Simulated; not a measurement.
# 2H-NbSTe bilayer (like faces together) in a perpendicular field

What dipole does a perpendicular field induce in the 2H-NbSTe bilayer (like faces together)? A positive field points along +c.

Calculated with an electronic-structure code; plane-wave DFT, PBE-D4, built-in PAW.

### Step 1. Starting point

The cell holds 6 atoms: 2 Te, 2 Nb and 2 S. Its edges and angles: a = 3.620 Å, b = 3.620 Å, c = 50.758 Å, α = 90.0°, β = 90.0°, γ = 120.0°. Regions: layer 1: 2H-NbSTe, 3 atoms (1 Te, 1 Nb and 1 S); layer 2: 2H-NbSTe, 3 atoms (1 Te, 1 Nb and 1 S). Vacuum lies along c.

### Step 2. Relaxing the slab

The starting cell is a guess, so the in-plane lattice and the atoms are relaxed first, with the slab cut off from its images along the normal.

input.yaml

```yaml
crystal:
  lattice:
    - [3.620432, 0.0, 0.0]
    - [-1.810216, 3.1353860847, 0.0]
    - [0.0, 0.0, 50.7579885267]
  atoms:
    - { symbol: Te, position: [0.3333333333, 0.6666666667, 0.402892246] }
    - { symbol: Nb, position: [0.0, 0.0, 0.4418102324], spin: 1.0 }
    - { symbol: S, position: [0.3333333333, 0.6666666667, 0.4704480015] }
    - { symbol: Te, position: [0.6666666667, 0.3333333333, 0.597107754] }
    - { symbol: Nb, position: [0.3333333333, 0.6666666667, 0.5581897676], spin: 1.0 }
    - { symbol: S, position: [0.6666666667, 0.3333333333, 0.5295519985] }
  periodic: [true, true, false]
magnetization:
  spin_polarized: true
kpoints:
  mp_grid: { grid: [12, 12, 1] }
hamiltonian:
  xc: pbe
  dispersion: d4
scf:
  occupations: { method: fermi_dirac, width: 0.05 }
  convergence: { dr2_threshold: 1.0e-09 }
relax:
  f_tol: 0.004
  max_steps: 90
  cell: {}
output:
  write_potential: true
  write_density: true
  volumetric_format: npy
```

Command:

```console
> dft run input.yaml --threads 4 --pin off --max-ram 12288MiB --backend cpu --events-out ev --progress --plain --runs-dir out
```

Numbers of over 12 decimals in the logs are rounded to 6 here.

Output:

```text
Warning: relax.cell: scf.convergence.dr2_threshold = 1e-9 eV is looser than the 1.52153076985e-10 eV advised for a relaxation that steers and ends on the stress (1e-10 eV for each atom of the cell: 6, times the square of relax.cell.stress_2d_tol = 0.05 N/m over 19.9 Å (the atoms' height at the walk's start and 5 Å past either face), 2.518e-2 GPa, over a crystal's default 0.05). What an SCF threshold leaves in a stress goes as its square root, and in the free energy as the threshold itself, and one threshold admits the most on a small cell: [figures from the program's tests cut] Set scf.convergence.dr2_threshold to 1.52153076985e-10 eV or tighter. [rest of the remark cut]
Engine: dft, aarch64-unknown-linux-gnu
Pseudopotentials: kind: paw
Pseudopotential: Te, paw, valence charge 16, recommended cutoff 420 eV (normal), Te.paw
Pseudopotential: Nb, paw, valence charge 13, recommended cutoff 420 eV (normal), Nb.paw
Pseudopotential: S, paw, valence charge 6, recommended cutoff 420 eV (normal), S.paw
Functional definition: PBE
  parameter kappa = 0.804
  parameter beta = 0.066725
  exchange = pbe_x(kappa = kappa, mu = beta*pi^2/3)
  correlation = pbe_c(beta = beta)
Crystal: 6 atoms, lattice volume = 576.177 Å³
Basis set: ecut = 420 eV, 11137 PW (Γ), exchange–correlation on 50×50×720 points (8 copies of the dense FFT grid, shifted against one another)
Bands: 44, of which v1, the nominal top of the filled ones, is band 35 counted from 1 (34 counted from 0)
Symmetry: 6 space group operations
Space group: P3m1 (ITA 156), of the structure as read, at distance tolerance 8.3e-5 Å
Magnetic group: BNS 156.49 (UNI 1279), of the structure as read, at distance tolerance 8.3e-5 Å
k-points: 19 of 144 (time reversal used)
Non-local potential: Te, projectors of the file, l = 0: 2, l = 1: 2, l = 2: 2, l = 3: 2
Non-local potential: Nb, projectors of the file, l = 0: 3, l = 1: 2, l = 2: 2, l = 3: 1
Non-local potential: S, projectors of the file, l = 0: 2, l = 1: 2, l = 2: 2
PAW form: soft (Blöchl's): semilocal exchange-correlation on the pseudo side does not see the compensation charge
PAW one-centre angular grid: Te, 590 points (default); XC on 64 Gauss nodes
PAW one-centre angular grid: Nb, 590 points (default); XC on 64 Gauss nodes
PAW one-centre angular grid: S, 110 points (default); XC on 64 Gauss nodes
Initial density: superposition of atomic densities (neutral atoms: chi_scale 0, normalization atom)
Starting moments: Σ|m| = 2 μB on 2 of 6 sites
Initial wavefunctions: pseudopotential atomic-orbital guess
Functional: x = pbe(κ = 0.804, μ = 0.219515), c = pbe(β = 0.066725)
SCF iter   1: F=—  HF=-24875.620578 eV  |F-HF|=—  |Δ(HF+E_count)|=         —  Δρ=1.52e-2 (↑1.52e-2 ↓1.26e-2)  dr2=8.27e0  dr2_m=4.48e-2  M=1.523 μB ∫|m|=1.771 μB  β_m=0.30  ethr=3.10e-3  ⟨swp⟩=17.9  Hψ=11441  notcnv=0
Mixer restart at iter 1: flushing history
preconditioner: auto → LDOS  [metal: Δε(μ)=0.066 eV  Ē_g=7.473 eV  σ=0.050 eV  W_gap=0.31  n_scr=30 (ndim 8)  ℏωp=9.0 eV  f_vac=0.719  D(μ)=2.92/eV (n_scr^D=14)]
spin=Collinear: LDOS preconditioning applied to the charge; magnetization (m = ρ↑ − ρ↓) channel mixes plain (no charge-response kernel on spin).
SCF iter   2: F=—  HF=-24874.745663 eV  |F-HF|=—  |Δ(HF+E_count)|=   8.75e-1  Δρ=9.17e-3 (↑9.17e-3 ↓7.79e-3)  dr2=2.62e0  dr2_m=2.07e-2  M=1.517 μB ∫|m|=1.751 μB  β_m=0.47  ethr=3.10e-3  ⟨swp⟩=3.8  Hψ=3578  notcnv=0  defer=119
SCF iter   3: F=—  HF=-24874.712550 eV  |F-HF|=—  |Δ(HF+E_count)|=   3.31e-2  Δρ=2.97e-3 (↑2.64e-3 ↓2.97e-3)  dr2=1.20e-1  dr2_m=2.96e-3  M=1.471 μB ∫|m|=1.663 μB  β_m=0.56  ethr=3.10e-3  ⟨swp⟩=3.3  Hψ=3101  notcnv=0  defer=119
SCF iter   4: F=—  HF=-24874.732222 eV  |F-HF|=—  |Δ(HF+E_count)|=         —  Δρ=1.50e-3 (↑1.50e-3 ↓1.18e-3)  dr2=2.88e-2  dr2_m=3.29e-3  M=1.393 μB ∫|m|=1.518 μB  β_m=0.56  ethr=1.71e-4  ⟨swp⟩=3.1  Hψ=3344  notcnv=0  defer=123
SCF iter   5: F=—  HF=-24874.739251 eV  |F-HF|=—  |Δ(HF+E_count)|=   7.03e-3  Δρ=5.05e-4 (↑5.05e-4 ↓4.14e-4)  dr2=1.58e-3  dr2_m=7.07e-4  M=1.390 μB ∫|m|=1.494 μB  β_m=0.68  ethr=4.12e-5  ⟨swp⟩=3.1  Hψ=2979  notcnv=0  defer=123
SCF iter   6: F=—  HF=-24874.740471 eV  |F-HF|=—  |Δ(HF+E_count)|=   1.22e-3  Δρ=1.52e-4 (↑1.39e-4 ↓1.52e-4)  dr2=3.74e-4  dr2_m=8.84e-5  M=1.384 μB ∫|m|=1.471 μB  β_m=0.73  ethr=2.26e-6  ⟨swp⟩=3.4  Hψ=3538  notcnv=0  defer=123
SCF iter   7: F=—  HF=-24874.740550 eV  |F-HF|=—  |Δ(HF+E_count)|=   7.90e-5  Δρ=8.13e-5 (↑6.07e-5 ↓8.13e-5)  dr2=2.21e-4  dr2_m=2.07e-5  M=1.381 μB ∫|m|=1.462 μB  β_m=0.72  ethr=5.34e-7  ⟨swp⟩=2.9  Hψ=3160  notcnv=0  defer=123
SCF iter   8: F=—  HF=-24874.740560 eV  |F-HF|=—  |Δ(HF+E_count)|=   9.50e-6  Δρ=3.69e-5 (↑2.57e-5 ↓3.69e-5)  dr2=1.73e-5  dr2_m=4.03e-6  M=1.379 μB ∫|m|=1.456 μB  β_m=0.67  ethr=3.15e-7  ⟨swp⟩=2.8  Hψ=2421  notcnv=0  defer=123
SCF iter   9: F=—  HF=-24874.740559 eV  |F-HF|=—  |Δ(HF+E_count)|=   6.72e-7  Δρ=1.46e-5 (↑1.33e-5 ↓1.46e-5)  dr2=7.12e-7  dr2_m=8.79e-7  M=1.378 μB ∫|m|=1.453 μB  β_m=0.81  ethr=2.48e-8  ⟨swp⟩=3.0  Hψ=3368  notcnv=0  defer=123
SCF iter  10: F=—  HF=-24874.952529 eV  |F-HF|=—  |Δ(HF+E_count)|=         —  Δρ=6.29e-3 (↑6.14e-3 ↓6.29e-3)  dr2=1.87e-2  dr2_m=2.04e-1  M=0.316 μB ∫|m|=1.153 μB  β_m=1.00  ethr=1.02e-9  ⟨swp⟩=3.4  Hψ=3745  notcnv=0  defer=123
Mixer restart at iter 10: flushing history
SCF iter  11: F=—  HF=-24874.733841 eV  |F-HF|=—  |Δ(HF+E_count)|=   2.19e-1  Δρ=7.21e-4 (↑6.24e-4 ↓7.21e-4)  dr2=1.51e-3  dr2_m=2.35e-3  M=0.339 μB ∫|m|=1.097 μB  β_m=0.81  ethr=7.14e-5  ⟨swp⟩=3.7  Hψ=3391  notcnv=0  defer=123
SCF iter  12: F=—  HF=-24874.735412 eV  |F-HF|=—  |Δ(HF+E_count)|=   1.57e-3  Δρ=3.58e-4 (↑3.58e-4 ↓3.49e-4)  dr2=9.65e-4  dr2_m=6.31e-4  M=0.256 μB ∫|m|=1.164 μB  β_m=0.76  ethr=2.15e-6  ⟨swp⟩=3.2  Hψ=3385  notcnv=0  defer=119
SCF iter  13: F=—  HF=-24874.737050 eV  |F-HF|=—  |Δ(HF+E_count)|=   1.64e-3  Δρ=4.64e-4 (↑4.64e-4 ↓4.15e-4)  dr2=2.20e-3  dr2_m=1.01e-3  M=0.195 μB ∫|m|=1.218 μB  β_m=0.88  ethr=1.38e-6  ⟨swp⟩=2.7  Hψ=3044  notcnv=0  defer=119
SCF iter  14: F=—  HF=-24874.738400 eV  |F-HF|=—  |Δ(HF+E_count)|=   1.35e-3  Δρ=4.69e-4 (↑4.69e-4 ↓4.44e-4)  dr2=1.14e-3  dr2_m=1.08e-3  M=0.146 μB ∫|m|=1.267 μB  β_m=0.21  ethr=1.38e-6  ⟨swp⟩=2.8  Hψ=3172  notcnv=0  defer=119
SCF iter  15: F=—  HF=-24874.738103 eV  |F-HF|=—  |Δ(HF+E_count)|=   2.97e-4  Δρ=3.13e-4 (↑3.13e-4 ↓2.92e-4)  dr2=3.92e-4  dr2_m=4.79e-4  M=0.138 μB ∫|m|=1.280 μB  β_m=0.10  ethr=1.38e-6  ⟨swp⟩=2.7  Hψ=2435  notcnv=0  defer=119
[...]
relax step   7: F+E_penalty+E_count = -24875.06662080 eV  Δ(F+E_penalty+E_count) = -2.045e-5 eV  max|allowed force component| = 1.568e-3 eV/Å  Δτ_max = 0.0009 Å  P = +0.007 N/m  Ω = 536.806 Å³  energy of the carried Pulay correction = +1.230e-3 eV  fix = [c, alpha, beta]  reactions: c +0.000 N/m  (8 SCF iters, accepted)
Basis set: ecut = 420 eV, 10447 PW (Γ), exchange–correlation on 48×48×720 points (8 copies of the dense FFT grid, shifted against one another)
Initial wavefunctions: pseudopotential atomic-orbital guess (no wavefunctions were taken with the density)
iter 1 solved again at ethr=9.51e-8 eV; its pass at ethr=3.10e-3 eV (dr2=6.66e-5 eV) is discarded
SCF iter   1: F=—  HF=-24875.065328 eV  |F-HF|=—  |Δ(HF+E_count)|=         —  Δρ=2.00e-5 (↑2.00e-5 ↓1.94e-5)  dr2=1.46e-6  dr2_m=7.54e-9  M=1.075 μB ∫|m|=1.099 μB  β_m=0.65  ethr=9.51e-8  ⟨swp⟩=6.7  Hψ=19609  notcnv=0
preconditioner: auto → LDOS  [metal: Δε(μ)=0.007 eV  Ē_g=7.517 eV  σ=0.050 eV  W_gap=0.04  n_scr=26 (ndim 8)  ℏωp=9.3 eV  f_vac=0.727  D(μ)=5.22/eV (n_scr^D=20)]
spin=Collinear: LDOS preconditioning applied to the charge; magnetization (m = ρ↑ − ρ↓) channel mixes plain (no charge-response kernel on spin).
SCF iter   2: F=—  HF=-24875.065382 eV  |F-HF|=—  |Δ(HF+E_count)|=   5.35e-5  Δρ=6.65e-6 (↑6.65e-6 ↓6.47e-6)  dr2=1.56e-7  dr2_m=1.05e-9  M=1.075 μB ∫|m|=1.099 μB  β_m=0.55  ethr=2.08e-9  ⟨swp⟩=2.9  Hψ=3473  notcnv=0
SCF iter   3: F=—  HF=-24875.065382 eV  |F-HF|=—  |Δ(HF+E_count)|=   2.87e-7  Δρ=1.93e-6 (↑1.93e-6 ↓1.89e-6)  dr2=1.37e-8  dr2_m=1.35e-10  M=1.075 μB ∫|m|=1.099 μB  β_m=0.62  ethr=2.23e-10  ⟨swp⟩=3.8  Hψ=3689  notcnv=0
SCF iter   4: F=—  HF=-24875.065382 eV  |F-HF|=—  |Δ(HF+E_count)|=   6.26e-8  Δρ=3.45e-7 (↑3.39e-7 ↓3.45e-7)  dr2=2.86e-9  dr2_m=1.59e-11  M=1.075 μB ∫|m|=1.099 μB  β_m=0.65  ethr=1.96e-11  ⟨swp⟩=3.7  Hψ=3942  notcnv=0
SCF iter   5: F=—  HF=-24875.065382 eV  |F-HF|=—  |Δ(HF+E_count)|=   7.17e-9  Δρ=1.12e-7 (↑1.12e-7 ↓1.08e-7)  dr2=1.77e-10  dr2_m=9.76e-12  M=1.075 μB ∫|m|=1.099 μB  β_m=0.67  ethr=4.09e-12  ⟨swp⟩=3.2  Hψ=3437  notcnv=0
SCF iter   6: F=-24875.065382 eV  HF=-24875.065382 eV  |F-HF|=1.48e-9  |Δ(HF+E_count)|=  3.42e-10  Δρ=3.99e-8 (↑3.99e-8 ↓2.88e-8)  dr2=2.35e-11  dr2_m=2.18e-12  M=1.075 μB ∫|m|=1.099 μB  ethr=1.00e-12  ⟨swp⟩=10.8  Hψ=12241  notcnv=0
SCF 8 converged in 6 iterations: F = -24875.065382 eV  dr2 = 2.35e-11
relax step   8: F+E_penalty+E_count = -24875.06538207 eV  Δ(F+E_penalty+E_count) = +1.239e-3 eV  max|allowed force component| = 1.723e-3 eV/Å  Δτ_max = 0.0000 Å  P = +0.006 N/m  Ω = 536.806 Å³  fix = [c, alpha, beta]  reactions: c +0.000 N/m  stress off target by 5.56e-3 N/m on what of the cell is left free  SCF on the basis re-selected at this cell (its energy is not comparable with the rows above)  (6 SCF iters)
basis re-selected at this cell: Δ(F+E_penalty+E_count) = +1.239e-3 eV, ΔP = -0.001 N/m vs the last step (what re-selecting the basis moved, of the pressure what is left beyond the Pulay correction that the steps carried, after the strain that the cell walked since its last selection, with what the two solves' SCF thresholds leave and, on support functions, any second-order correction that the steps lacked; it is no measure of the basis error at this ecutwfc). The dense FFT grid was sized anew with the basis: this SCF ran on 24×24×360 points, the steps before it on 25×25×360, so part of this shift can come from that change (see relax.cell in the input reference). [rest of the remark cut]
WARN: The output density's exchange-correlation potential varies sharply where the density is thin. Do not read a vacuum level from v_tot or v_xc, or from such a field of the output density. On a cell that repeats whose density bears no net charge and no dipole along the vacuum's axis use v_es (v_loc + v_h of the components); under efield.dipole_correction with no amplitude use v_es + v_field, which holds any externa [...]
an SCF from antiferromagnetic starting moments (0.00, -1.00, 0.00, 0.00, 1.00, 0.00 Bohr magnetons, atom by atom) was not made, so that it is not known whether that order lies lower: the deck asks for what bars it, or types moments that do (magnetization.spin_polarized, in the input reference, names some of the keys), or the run goes by scf.lower_state_search: light, the default, which as a rule tries one only behind [...]
SCF converged after 6 iterations
Magnetization: 1.0750 μB (35.5375 up, 34.4625 down)
Absolute magnetization: 1.0997 μB (∫|ρ↑−ρ↓|, with the PAW one-centre terms)
Spin contamination: 0.0050 ħ² per cell (⟨S²⟩ above its minimum at these occupations)
Per-site moments (μB) at R_I (Å): [(0.016921, 1.162063), (0.249965, 1.013843), (0.039608, 1.013843), (0.015697, 1.161232), (0.245869, 1.014581), (0.037128, 1.014581)]
Free energy (F): -24875.065382 eV
Harris-Foulkes:  -24875.065382 eV  (|F-HF|=1.48e-9)
Internal energy: -24875.022515 eV  (E = F + TS)
E sigma→0 (E₀):  -24875.043948 eV
Entropy (-TS):   -0.042867 eV (-7.145 meV/atom)
Fermi energy:    -4.879228 eV
--- Per-component energies (eV) ---
  E_band       = -1828.486468
  E_kinetic    = 1364.716401
  E_local      = -355877.634770  (includes V_loc(G=0)·N_el)
  E_nonlocal   = -324.581861
  E_hartree    = 177401.979232
  E_xc         = -794.705650
  E_vxc        = -810.204960  (∫ρ·V_xc dr)
  E_paw        = -16672.175986  (= ΣΔE_a)
  E_vpaw       = -984.740562  (= ΣTr[D̂ρ^β])
  E_aug_tail   = -0.000339  (compensation charges beyond the density's cutoff)
  E_ewald      = 170029.446846
  E_disp       = -2.066387  (pairwise vdW)
  E_smearing   = -0.042867  (= −TS)
  E_closure    = -0.000000  (closes the sum)
  Σ components = -24875.065382   (vs F -24875.065382, Δ=0.00e0)
--- Forces (eV/Å), atoms counted from 1 ---
  atom   1  Te    -0.00000000    -0.00000000    -0.00090324
  atom   2  Nb     0.00000000    -0.00000000     0.00172305
  atom   3  S      0.00000000    -0.00000000    -0.00083971
  atom   4  Te    -0.00000000    -0.00000000     0.00068528
  atom   5  Nb    -0.00000000    -0.00000000    -0.00123825
  atom   6  S      0.00000000    -0.00000000     0.00057300
  max |Σ_I F_I| component: 1.26e-7 eV/Å
--- 2D stress c σ (N/m, compression-positive) ---
        0.005558      -0.000000      -0.000000
       -0.000000       0.005558      -0.000000
       -0.000000      -0.000000       0.000000
  P = ½ c Tr σ = 0.0056 N/m
--- Band table (eV; the first three rows and the last of 38) ---
  k-point 0 ↑: bands = [... 31 lower, -5.4337, -5.4170, -5.4170, -4.4350, -3.5232, -2.1997, -2.1997, -2.0376, ... 5 higher]
  k-point 1 ↑: bands = [... 31 lower, -5.5951, -5.5153, -5.4964, -4.4624, -3.8446, -2.2155, -2.1929, -2.1242, ... 5 higher]
  k-point 2 ↑: bands = [... 31 lower, -6.0433, -5.6517, -5.6391, -4.6645, -4.4736, -2.8315, -2.7784, -2.2616, ... 5 higher]
  k-point 18 ↓: bands = [... 31 lower, -7.6288, -6.4909, -6.4461, -4.5269, -4.5171, -3.1372, -3.1150, -1.9384, ... 5 higher]
  the weakly bound empty levels are not read free of the cell's end (no_gap_told)
--- Relaxed structure (7 steps of the walk, 7 accepted, 1 SCFs on fresh bases) ---
  F+E_penalty+E_count = -24875.06538207 eV   max|allowed force component| = 1.723e-3 eV/Å   (the final SCF, on the basis selected at the relaxed cell)
  cell:  # Å, volume = 536.8055 Å³
    - [3.494548, -9.317315207281214e-18, 0]
    - [-1.747274, 3.026367, 0]
    - [0, 0, 50.7579885267]
  atoms:
    - { symbol: Te, position: [0.333333, 0.666667, 0.405278] }
    - { symbol: Nb, position: [-1.850371707681668e-17, -3.392348130790114e-17, 0.444013] }
    - { symbol: S, position: [0.333333, 0.666667, 0.471666] }
    - { symbol: Te, position: [0.666667, 0.333333, 0.594705] }
    - { symbol: Nb, position: [0.333333, 0.666667, 0.556027] }
    - { symbol: S, position: [0.666667, 0.333333, 0.528312] }
```

Run time: 5.9 min. Hardware: 4 threads of Arm Neoverse V1, shared host; peak memory 1.7 GiB.

The steps of the relaxation:

```
step  energy less that of the first step (eV)  largest force component (eV/Å)  volume (Å³)
   1                                   0.0000                          0.9968       576.18
   2                                  -0.1747                          1.3160       531.50
   3                                  -0.2850                          0.3916       530.07
   4                                  -0.3217                          0.0795       538.04
   5                                  -0.3250                          0.0951       537.58
   6                                  -0.3260                          0.0160       536.96
   7                                  -0.3261                          0.0016       536.81
  8*                                  -0.3248                          0.0017       536.81
```

Relaxation steps marked * repeat the geometry before them on a plane-wave basis chosen anew for their cell, so energy and pressure can jump there.

The run keeps the 6 symmetry operations that it works with, so distortions that break them were not tested.

```
cell as run  before  after  change
      a (Å)   3.620  3.495  -3.5 %
      b (Å)   3.620  3.495  -3.5 %
```

The atoms that moved most (Å, along periodic axes as changes of fractional coordinates times the final cell, across vacuum about the mean position):

```
atom     dx     dy      dz  length
 Te4  0.000  0.000  -0.122   0.122
 Te1  0.000  0.000   0.121   0.121
 Nb2  0.000  0.000   0.112   0.112
 Nb5  0.000  0.000  -0.110   0.110
  S6  0.000  0.000  -0.063   0.063
  S3  0.000  0.000   0.062   0.062
```

Final coordinates:

```cif
data_structure
_symmetry_space_group_name_H-M 'P 1'
_symmetry_Int_Tables_number 1
_cell_length_a 3.4945
_cell_length_b 3.4945
_cell_length_c 50.7580
_cell_angle_alpha 90.000
_cell_angle_beta 90.000
_cell_angle_gamma 120.000
_cell_volume 536.81
loop_
_atom_site_label
_atom_site_type_symbol
_atom_site_fract_x
_atom_site_fract_y
_atom_site_fract_z
_atom_site_occupancy
Te1 Te 0.33333 0.66667 0.40528 1
Nb2 Nb 0.00000 0.00000 0.44401 1
S3 S 0.33333 0.66667 0.47167 1
Te4 Te 0.66667 0.33333 0.59470 1
Nb5 Nb 0.33333 0.66667 0.55603 1
S6 S 0.66667 0.33333 0.52831 1
```

Numbers from this step:

```yaml
energy_at_zero_smearing: -24875.0439 eV
total_moment: 1.075 μB
site_moments: 0.01692, 0.2500, 0.03961, 0.01570, 0.2459, 0.03713 μB
```

Site moment by atom:

```
atom  site moment (μB)
 Te1             0.017
 Nb2             0.250
  S3             0.040
 Te4             0.016
 Nb5             0.246
  S6             0.037
```

The lattice constant a goes from 3.620 to 3.495 Å.

(Continued in part 2 of 4.)

[Logs are printed without paths, hosts, clocks, repeated set-up lines and the standing remarks that a program may print on its own settings, such as how far it seeks lower states.]

[Hosts, paths, dates, database ids (printed as entryN), source tags and the programs' standing remarks are cut or masked in the printed files.]

[Maps of the electrostatic potential energy from the program leave out the sawtooth potential of an applied field or a dipole correction, so their vacuum need not be flat; planar profiles and work functions include it.]
